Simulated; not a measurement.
**Ag(110) / 1 × (1 Al(110), 1 Ag(110)) / Ag(110): do interface resistances add?**

Wanted: transmission through repeats of Ag(110) / 1 × (1 Al(110), 1 Ag(110)) / Ag(110).

Method: plane-wave DFT, PBE, PAW files; ballistic transport by layer matching (Landauer), zero bias.

This is a report of a sequence of runs, with most program output left out.

### 1. The structure

The cell holds 13 atoms: 12 Ag and 1 Al. Its edges and angles: a = 2.889 Å, b = 4.086 Å, c = 18.907 Å, α = 83.8°, β = 85.6°, γ = 90.0°. It derives from Ag and Al. Regions: lead, 12 atoms (12 Ag); films, 1 atom (1 Al). The structure is stacked along c, and the current runs across the ab planes.

### 2. With 1 film

The film is laid into the lead at the lead's in-plane lattice, and the cell closes on the lead's own image. The mesh across the current, 26×18, is finer than the density's, because channels open and close sharply across the zone. Energies from -1 to 1 eV in steps of 0.036 eV cover the slope of the Fermi function at 300 K, so the program can form a conductance.

Input file input.yaml:

```yaml
crystal:
  lattice:
    - [2.8893797293, 0.0, 0.0]
    - [0.0, 4.0862, 0.0]
    - [1.4446898646, 2.0431, 18.7407973908]
  atoms:
    - { symbol: Ag, position: [0.9807280097, 0.9807280097, 0.0385439807] }
    - { symbol: Ag, position: [0.442184029, 0.442184029, 0.115631942] }
    - { symbol: Ag, position: [0.9036400483, 0.9036400483, 0.1927199033] }
    - { symbol: Ag, position: [0.3650960677, 0.3650960677, 0.2698078647] }
    - { symbol: Ag, position: [0.826552087, 0.826552087, 0.346895826] }
    - { symbol: Ag, position: [0.2880081063, 0.2880081063, 0.4239837873] }
    - { symbol: Al, position: [0.75, 0.75, 0.5] }
    - { symbol: Ag, position: [0.2119918937, 0.2119918937, 0.5760162127] }
    - { symbol: Ag, position: [0.673447913, 0.673447913, 0.653104174] }
    - { symbol: Ag, position: [0.1349039323, 0.1349039323, 0.7301921353] }
    - { symbol: Ag, position: [0.5963599517, 0.5963599517, 0.8072800967] }
    - { symbol: Ag, position: [0.057815971, 0.057815971, 0.884368058] }
    - { symbol: Ag, position: [0.5192719903, 0.5192719903, 0.9614560193] }
kpoints:
  mp_grid: { grid: [13, 9, 2] }
hamiltonian:
  xc: pbe
scf:
  occupations: { method: fermi_dirac, width: 0.1 }
output:
  transmission: { leads: [[0, 1]], kmesh: [26, 18], e_range: [-1.0, 1.0], de: 0.036 }
  write_potential: true
  write_density: true
  volumetric_format: npy
  elf: true
```

The run is started by

```console
$ dft run input.yaml --threads 4 --pin off --max-ram 8192MiB --backend cpu --events-out ev --progress --plain --runs-dir out
```

Run time: 8.2 min. Hardware: 4 threads of Arm Neoverse V2, shared host; peak memory 2.4 GiB.

Numbers from this step:

| Item | Value |
| --- | --- |
| free energy | -91624.2541 eV |
| energy at zero smearing | -91624.1989 eV |
| Fermi energy | 16.76 eV |
| cell area | 11.81 Å² |
| step of the lead's potential | 3.2 meV |
| ballistic conductance of the lead | 9.04e14 S/m² |
| estimated errors of the lead's conductance | 0, 4.8, 0 % (band edges, k-mesh, distance from neutral) |
| lead conductance per cell | 1.378 G₀ |
| conductance of the junction | 7.42e14 S/m² |
| junction conductance per cell | 1.131 G₀ |
| estimated errors of the junction's conductance | 0, 0, 3.4, 0.2, 0 % (energy step, band edges, k-mesh, leads' steps, distance from neutral) |
| area resistance that the stack adds (contact term taken off, spin by spin) | 0.2419 fΩ m² |

Per spin. Table of transmission, zone mean by energy, zero at the Fermi level:

```csv
energy (eV),"transmission, zone mean"
-1.000,1.03
-0.928,1.03
-0.856,1.03
-0.784,1.05
-0.712,1.06
-0.676,1.06
-0.604,1.06
-0.532,1.08
-0.460,1.09
-0.388,1.11
-0.316,1.11
-0.244,1.12
-0.172,1.11
-0.100,1.12
-0.028,1.13
0.008,1.13
0.044,1.13
0.080,1.13
0.152,1.12
0.224,1.13
0.296,1.14
0.368,1.13
0.440,1.13
0.512,1.13
0.584,1.13
0.656,1.13
0.692,1.13
0.764,1.12
0.836,1.12
0.908,1.11
0.980,1.12
```

Per spin. Table of open channels, zone mean, lead by energy, zero at the Fermi level:

```csv
energy (eV),"open channels, zone mean, lead"
-1.000,1.18
-0.892,1.18
-0.820,1.22
-0.712,1.23
-0.640,1.24
-0.532,1.30
-0.424,1.36
-0.352,1.37
-0.244,1.37
-0.136,1.35
-0.064,1.37
0.008,1.38
0.044,1.39
0.116,1.37
0.224,1.42
0.332,1.44
0.404,1.45
0.512,1.42
0.620,1.42
0.692,1.44
0.800,1.47
0.872,1.43
0.980,1.42
```

Transmission over k1 and k2. At 0.0080 eV from the Fermi level.

Values, 12 rows by 16 columns, each cell a mean:
```
1.26 1.37 1.66 1.87 1.76 1.45 0.89 0.28 0.16 0.46 1.15 1.60 1.82 1.84 1.54 1.29
1.27 0.98 1.08 1.34 1.69 1.64 1.34 1.03 0.91 1.13 1.47 1.71 1.57 1.22 1.02 0.96
1.47 0.97 0.93 1.00 1.02 1.36 1.57 1.62 1.60 1.62 1.52 1.20 1.00 1.00 0.91 0.99
1.44 0.94 0.86 0.99 0.98 0.98 1.10 1.20 1.21 1.18 1.03 0.98 0.99 0.98 0.83 0.98
1.21 0.91 0.85 0.96 0.96 0.94 0.93 0.92 0.91 0.92 0.93 0.95 0.96 0.92 0.86 0.90
1.09 0.88 0.80 0.94 0.95 0.93 0.91 0.90 0.90 0.90 0.92 0.94 0.95 0.87 0.84 0.85
1.17 0.90 0.83 0.95 0.96 0.94 0.92 0.91 0.91 0.91 0.93 0.95 0.96 0.90 0.85 0.88
1.36 0.93 0.87 0.98 0.97 0.96 0.95 0.95 0.95 0.95 0.96 0.97 0.98 0.96 0.86 0.96
1.48 0.96 0.88 1.00 1.01 1.18 1.47 1.66 1.66 1.63 1.34 1.09 1.00 1.00 0.85 0.99
1.35 0.99 0.99 1.07 1.44 1.64 1.52 1.33 1.26 1.39 1.60 1.59 1.30 1.00 0.99 0.98
1.23 1.17 1.46 1.84 1.78 1.50 1.01 0.47 0.32 0.64 1.23 1.63 1.83 1.75 1.30 1.12
1.49 1.66 1.91 1.90 1.74 1.37 0.67 0.03 0.00 0.16 1.00 1.55 1.81 1.94 1.84 1.55
```
Columns: k1 (b1) from -0.5 to 0.462; rows upwards: k2 (b2) from -0.5 to 0.444.

Open channels over k1 and k2. At 0.0080 eV from the Fermi level.

Values, 12 rows by 16 columns, each cell a mean:
```
2.00 1.74 1.85 2.00 2.00 2.00 2.00 1.18 0.67 1.69 2.00 2.00 2.00 2.00 1.72 1.87
1.74 1.08 1.18 1.54 2.00 2.00 2.00 2.00 2.00 2.00 2.00 2.00 1.95 1.33 1.05 1.21
1.62 1.00 1.00 1.00 1.05 1.67 1.95 2.00 2.00 2.00 1.82 1.46 1.00 1.00 1.00 1.00
1.62 1.00 1.00 1.00 1.00 1.00 1.28 1.33 1.33 1.33 1.15 1.00 1.00 1.00 1.00 1.00
1.62 1.00 1.00 1.00 1.00 1.00 1.00 1.00 1.00 1.00 1.00 1.00 1.00 1.00 1.00 1.00
1.62 1.00 1.00 1.00 1.00 1.00 1.00 1.00 1.00 1.00 1.00 1.00 1.00 1.00 1.00 1.00
1.62 1.00 1.00 1.00 1.00 1.00 1.00 1.00 1.00 1.00 1.00 1.00 1.00 1.00 1.00 1.00
1.62 1.00 1.00 1.00 1.00 1.00 1.00 1.00 1.00 1.00 1.00 1.00 1.00 1.00 1.00 1.00
1.62 1.00 1.00 1.00 1.03 1.33 1.90 2.00 2.00 2.00 1.64 1.23 1.00 1.00 1.00 1.00
1.62 1.00 1.00 1.21 1.69 2.00 2.00 2.00 2.00 2.00 2.00 1.90 1.62 1.00 1.00 1.00
2.00 1.49 1.69 2.00 2.00 2.00 2.00 1.59 1.33 1.85 2.00 2.00 2.00 2.00 1.44 1.74
2.00 2.00 2.00 2.00 2.00 2.00 1.69 0.26 0.00 0.72 2.00 2.00 2.00 2.00 2.00 2.00
```
Columns: k1 (b1) from -0.5 to 0.462; rows upwards: k2 (b2) from -0.5 to 0.444.

Electrostatic potential energy in the ca plane at fractional y = 0.058, with atoms of Ag within 0.2 Å of it. With pseudopotentials it is smooth inside the atoms' cores, unlike the true potential.

Ten even steps from '0' (-21 eV) to '9' (19 eV), each cell a mean:
```
20048973137998768999999988899985348995102798
52269985347998768999999999999998789998546999
87789997678999878999999999999999999999889999
99999999999999999988999988899998899999999999
99999999999999999877899864589985469998778999
75689999999999999866899842379962037995225899
41269997679999999877899842269950016983002798
20048984348999888988999864479961016982001697
```
Columns run along c (18.9 Å; values clipped at the 3rd and 97th percentile), rows up along a (2.9 Å). Atoms in or near the plane, at fractional coordinates: Ag at (0.88, 0.06).

Valence density in the ca plane at fractional y = 0.058, with atoms of Ag within 0.2 Å of it. It is the smooth field of the valence electrons, not physical close to the nuclei.

Ten steps, logarithmic in the rise over the least value, from '0' (0 e/Å³) to '9' (17 e/Å³), each cell a mean:
```
68852025763001332100000012210024652014886212
46641024652001332100000001000001220002453101
13310012331001221100000001000000100000121000
01100001110011111111100112110001110000110000
11100000000111000123110135420024531001331000
24310001110111000133210256631137862014674101
57641012321001111123210257631148974126997202
79851025652001221111100135420137873126997312
```
Columns run along c (18.9 Å), rows up along a (2.9 Å). Atoms in or near the plane, at fractional coordinates: Ag at (0.88, 0.06).

ELF in the ca plane at fractional y = 0.058, with atoms of Ag within 0.2 Å of it. It is the smooth field of the valence electrons, not physical close to the nuclei.

Ten even steps from '0' (0.16) to '9' (0.79), each cell a mean:
```
47730004541000110001233200000003430003674100
25420002430000120012344310000000100000332000
01100000110000000001244210000000000000000000
00000000000000000000123100000000000000000000
00000000000000000011112113200002310000110000
12100000000000000012011035410025641002552000
36520001110000000011011035410026862004885100
58730003430000000000122113200026752004996101
```
Columns run along c (18.9 Å), rows up along a (2.9 Å). Atoms in or near the plane, at fractional coordinates: Ag at (0.88, 0.06).

The lead's potential steps by 3.2 meV from period to period, small in itself. The program estimates the junction's conductance to 3.4 % from the k-mesh, 0 % from the leads' distance from neutral and 0.2 % from their steps.

By hand: 1/G − 1/G_lead = 1/0.7421 − 1/0.9044 = 0.242 fΩ m² with G in 10¹⁵ S/m².

### 3. With 2 films, bilayers 2

The stack now holds 2 films; the k-mesh follows the cell, and the energies span -0.27 to 0.27 eV.

System of this step: Ag(110) / 2 × (1 Al(110), 1 Ag(110)) / Ag(110). The cell holds 15 atoms: 13 Ag and 2 Al. Its edges and angles: a = 2.889 Å, b = 4.086 Å, c = 21.735 Å, α = 84.6°, β = 86.2°, γ = 90.0°. It derives from Ag and Al. Regions: lead, 12 atoms (12 Ag); films, 3 atoms (2 Al and 1 Ag). The structure is stacked along c, and the current runs across the ab planes.

Input file input.yaml:

```yaml
crystal:
  lattice:
    - [2.8893797293, 0.0, 0.0]
    - [0.0, 4.0862, 0.0]
    - [1.4446898646, 2.0431, 21.5900062706]
  atoms:
    - { symbol: Ag, position: [0.9832713126, 0.9832713126, 0.0334573748] }
    - { symbol: Ag, position: [0.4498139378, 0.4498139378, 0.1003721245] }
    - { symbol: Ag, position: [0.9163565629, 0.9163565629, 0.1672868741] }
    - { symbol: Ag, position: [0.3828991881, 0.3828991881, 0.2342016238] }
    - { symbol: Ag, position: [0.8494418133, 0.8494418133, 0.3011163734] }
    - { symbol: Ag, position: [0.3159844384, 0.3159844384, 0.3680311231] }
    - { symbol: Al, position: [0.7829922192, 0.7829922192, 0.4340155616] }
    - { symbol: Ag, position: [0.25, 0.25, 0.5] }
    - { symbol: Al, position: [0.7170077808, 0.7170077808, 0.5659844384] }
    - { symbol: Ag, position: [0.1840155616, 0.1840155616, 0.6319688769] }
    - { symbol: Ag, position: [0.6505581867, 0.6505581867, 0.6988836266] }
    - { symbol: Ag, position: [0.1171008119, 0.1171008119, 0.7657983762] }
    - { symbol: Ag, position: [0.5836434371, 0.5836434371, 0.8327131259] }
    - { symbol: Ag, position: [0.0501860622, 0.0501860622, 0.8996278755] }
    - { symbol: Ag, position: [0.5167286874, 0.5167286874, 0.9665426252] }
kpoints:
  mp_grid: { grid: [13, 9, 2] }
hamiltonian:
  xc: pbe
scf:
  occupations: { method: fermi_dirac, width: 0.1 }
output:
  transmission:
    leads: [[0, 1]]
    kmesh: [26, 18]
    e_range: [-0.27, 0.27]
    de: 0.036
  write_potential: true
  write_density: true
  volumetric_format: npy
```

The job ended after 4.6 min (4 threads; peak memory 3 GiB; 17 min of CPU time).

This step gave:

```
free energy                                                                : -99752.3798 eV
energy at zero smearing                                                    : -99752.3176 eV
Fermi energy                                                               : 16.31 eV
step of the lead's potential                                               : 2.8 meV
ballistic conductance of the lead                                          : 9.06e14 S/m²
estimated errors of the lead's conductance                                 : 0, 4.8, 0.2 % (band edges, k-mesh, distance from neutral)
lead conductance per cell                                                  : 1.380 G₀
conductance of the junction                                                : 6.06e14 S/m²
junction conductance per cell                                              : 0.9237 G₀
estimated errors of the junction's conductance                             : 0.1, 0, 3.3, 0.4, 0.1 % (energy step, band edges, k-mesh, leads' steps, distance from neutral)
area resistance that the stack adds (contact term taken off, spin by spin) : 0.5456 fΩ m²
```

Per spin. Transmission, zone mean against energy, zero at the Fermi level:

```csv
energy (eV),"transmission, zone mean"
-0.270,0.935
-0.234,0.927
-0.198,0.923
-0.162,0.912
-0.126,0.918
-0.090,0.928
-0.054,0.922
-0.018,0.930
0.018,0.924
0.054,0.921
0.090,0.916
0.126,0.907
0.162,0.905
0.198,0.900
0.234,0.887
0.270,0.901
```

The conductance of the junction is 6.1e14 S/m², 18 % under the 7.4e14 S/m² of the last finished run.

### 4. With 4 films, k-mesh 13×9×1, bilayers 4

The stack now holds 4 films; the k-mesh follows the cell, and the energies span -0.27 to 0.27 eV.

System of this step: Ag(110) / 4 × (1 Al(110), 1 Ag(110)) / Ag(110). The cell holds 19 atoms: 15 Ag and 4 Al. Cell: a = 2.889 Å, b = 4.086 Å, c = 27.403 Å, α = 85.7°, β = 87.0°, γ = 90.0°. It derives from Ag and Al. Regions: lead, 12 atoms (12 Ag); films, 7 atoms (4 Al and 3 Ag). The structure is stacked along c, and the current runs across the ab planes.

Input file input.yaml:

```yaml
crystal:
  lattice:
    - [2.8893797293, 0.0, 0.0]
    - [0.0, 4.0862, 0.0]
    - [1.4446898646, 2.0431, 27.2884240301]
  atoms:
    - { symbol: Ag, position: [0.9867646272, 0.9867646272, 0.0264707457] }
    - { symbol: Ag, position: [0.4602938815, 0.4602938815, 0.079412237] }
    - { symbol: Ag, position: [0.9338231358, 0.9338231358, 0.1323537284] }
    - { symbol: Ag, position: [0.4073523901, 0.4073523901, 0.1852952197] }
    - { symbol: Ag, position: [0.8808816445, 0.8808816445, 0.2382367111] }
    - { symbol: Ag, position: [0.3544108988, 0.3544108988, 0.2911782024] }
    - { symbol: Al, position: [0.8283081741, 0.8283081741, 0.3433836518] }
    - { symbol: Ag, position: [0.3022054494, 0.3022054494, 0.3955891012] }
    - { symbol: Al, position: [0.7761027247, 0.7761027247, 0.4477945506] }
    - { symbol: Ag, position: [0.25, 0.25, 0.5] }
    - { symbol: Al, position: [0.7238972753, 0.7238972753, 0.5522054494] }
    - { symbol: Ag, position: [0.1977945506, 0.1977945506, 0.6044108988] }
    - { symbol: Al, position: [0.6716918259, 0.6716918259, 0.6566163482] }
    - { symbol: Ag, position: [0.1455891012, 0.1455891012, 0.7088217976] }
    - { symbol: Ag, position: [0.6191183555, 0.6191183555, 0.7617632889] }
    - { symbol: Ag, position: [0.0926476099, 0.0926476099, 0.8147047803] }
    - { symbol: Ag, position: [0.5661768642, 0.5661768642, 0.8676462716] }
    - { symbol: Ag, position: [0.0397061185, 0.0397061185, 0.920587763] }
    - { symbol: Ag, position: [0.5132353728, 0.5132353728, 0.9735292543] }
kpoints:
  mp_grid: { grid: [13, 9, 1] }
hamiltonian:
  xc: pbe
scf:
  occupations: { method: fermi_dirac, width: 0.1 }
output:
  transmission:
    leads: [[0, 1]]
    kmesh: [26, 18]
    e_range: [-0.27, 0.27]
    de: 0.036
  write_potential: true
  write_density: true
  volumetric_format: npy
```

The job ended after 5 min (4 threads; peak memory 2.7 GiB; 19 min of CPU time).

This step gave:

- free energy: -116008.5647 eV
- energy at zero smearing: -116008.4761 eV
- Fermi energy: 15.66 eV
- step of the lead's potential: 2.7 meV
- lead conductance per cell: 1.381 G₀
- conductance of the junction: 4.93e14 S/m²
- junction conductance per cell: 0.7514 G₀
- estimated errors of the junction's conductance: 0, 0, 3.6, 0.5, 0.1 % (energy step, band edges, k-mesh, leads' steps, distance from neutral)
- area resistance that the stack adds (contact term taken off, spin by spin): 0.9246 fΩ m²

Per spin. Transmission, zone mean against energy, zero at the Fermi level:

```csv
energy (eV),"transmission, zone mean"
-0.270,0.745
-0.234,0.749
-0.198,0.745
-0.162,0.749
-0.126,0.749
-0.090,0.725
-0.054,0.753
-0.018,0.761
0.018,0.756
0.054,0.746
0.090,0.731
0.126,0.749
0.162,0.748
0.198,0.747
0.234,0.751
0.270,0.752
```

The conductance of the junction is 4.9e14 S/m², 19 % under the 6.1e14 S/m² of the last finished run.

### 5. With 6 films, k-mesh 13×9×1, bilayers 6

The stack now holds 6 films; the k-mesh follows the cell, and the energies span -0.27 to 0.27 eV.

System of this step: Ag(110) / 6 × (1 Al(110), 1 Ag(110)) / Ag(110). The cell holds 23 atoms: 17 Ag and 6 Al. Its edges and angles: a = 2.889 Å, b = 4.086 Å, c = 33.082 Å, α = 86.5°, β = 87.5°, γ = 90.0°. It derives from Ag and Al. Regions: lead, 12 atoms (12 Ag); films, 11 atoms (6 Al and 5 Ag). The structure is stacked along c, and the current runs across the ab planes.

Input file input.yaml:

```yaml
crystal:
  lattice:
    - [2.8893797293, 0.0, 0.0]
    - [0.0, 4.0862, 0.0]
    - [1.4446898646, 2.0431, 32.9868417897]
  atoms:
    - { symbol: Ag, position: [0.9890510141, 0.9890510141, 0.0218979718] }
    - { symbol: Ag, position: [0.4671530423, 0.4671530423, 0.0656939155] }
    - { symbol: Ag, position: [0.9452550704, 0.9452550704, 0.1094898592] }
    - { symbol: Ag, position: [0.4233570986, 0.4233570986, 0.1532858028] }
    - { symbol: Ag, position: [0.9014591268, 0.9014591268, 0.1970817465] }
    - { symbol: Ag, position: [0.3795611549, 0.3795611549, 0.2408776901] }
    - { symbol: Al, position: [0.8579676291, 0.8579676291, 0.2840647418] }
    - { symbol: Ag, position: [0.3363741033, 0.3363741033, 0.3272517934] }
    - { symbol: Al, position: [0.8147805775, 0.8147805775, 0.3704388451] }
    - { symbol: Ag, position: [0.2931870516, 0.2931870516, 0.4136258967] }
    - { symbol: Al, position: [0.7715935258, 0.7715935258, 0.4568129484] }
    - { symbol: Ag, position: [0.25, 0.25, 0.5] }
    - { symbol: Al, position: [0.7284064742, 0.7284064742, 0.5431870516] }
    - { symbol: Ag, position: [0.2068129484, 0.2068129484, 0.5863741033] }
    - { symbol: Al, position: [0.6852194225, 0.6852194225, 0.6295611549] }
    - { symbol: Ag, position: [0.1636258967, 0.1636258967, 0.6727482066] }
    - { symbol: Al, position: [0.6420323709, 0.6420323709, 0.7159352582] }
    - { symbol: Ag, position: [0.1204388451, 0.1204388451, 0.7591223099] }
    - { symbol: Ag, position: [0.5985408732, 0.5985408732, 0.8029182535] }
    - { symbol: Ag, position: [0.0766429014, 0.0766429014, 0.8467141972] }
    - { symbol: Ag, position: [0.5547449296, 0.5547449296, 0.8905101408] }
    - { symbol: Ag, position: [0.0328469577, 0.0328469577, 0.9343060845] }
    - { symbol: Ag, position: [0.5109489859, 0.5109489859, 0.9781020282] }
kpoints:
  mp_grid: { grid: [13, 9, 1] }
hamiltonian:
  xc: pbe
scf:
  occupations: { method: fermi_dirac, width: 0.1 }
output:
  transmission:
    leads: [[0, 1]]
    kmesh: [26, 18]
    e_range: [-0.27, 0.27]
    de: 0.036
  write_potential: true
  write_density: true
  volumetric_format: npy
```

Run time: 6.1 min. Hardware: 4 threads; peak memory 3.7 GiB; 23 min of CPU time.

This step gave:

| Quantity | Value |
| --- | --- |
| free energy | -132264.6662 eV |
| energy at zero smearing | -132264.5504 eV |
| Fermi energy | 15.24 eV |
| step of the lead's potential | 2.6 meV |
| conductance of the junction | 4.56e14 S/m² |
| junction conductance per cell | 0.6952 G₀ |
| estimated errors of the junction's conductance | 0.1, 0, 6.3, 1.1, 0.5 % (energy step, band edges, k-mesh, leads' steps, distance from neutral) |
| area resistance that the stack adds (contact term taken off, spin by spin) | 1.089 fΩ m² |

Per spin. Transmission, zone mean against energy, zero at the Fermi level:

```csv
energy (eV),"transmission, zone mean"
-0.270,0.719
-0.234,0.699
-0.198,0.706
-0.162,0.706
-0.126,0.693
-0.090,0.685
-0.054,0.693
-0.018,0.693
0.018,0.695
0.054,0.698
0.090,0.714
0.126,0.735
0.162,0.736
0.198,0.742
0.234,0.738
0.270,0.712
```

The conductance of the junction is 4.6e14 S/m², 7.5 % under the 4.9e14 S/m² of the last finished run, no more than the error estimates, leads' steps apart, of 3.6 and 6.3 % together.

(Part 1 of 2 ends here.)

[Logs are printed without paths, hosts, clocks, repeated set-up lines and the standing remarks that a program may print on its own settings, such as how far it seeks lower states.]

[Hosts, paths, dates, database ids (printed as entryN), source tags and the programs' standing remarks are cut or masked in the printed files.]
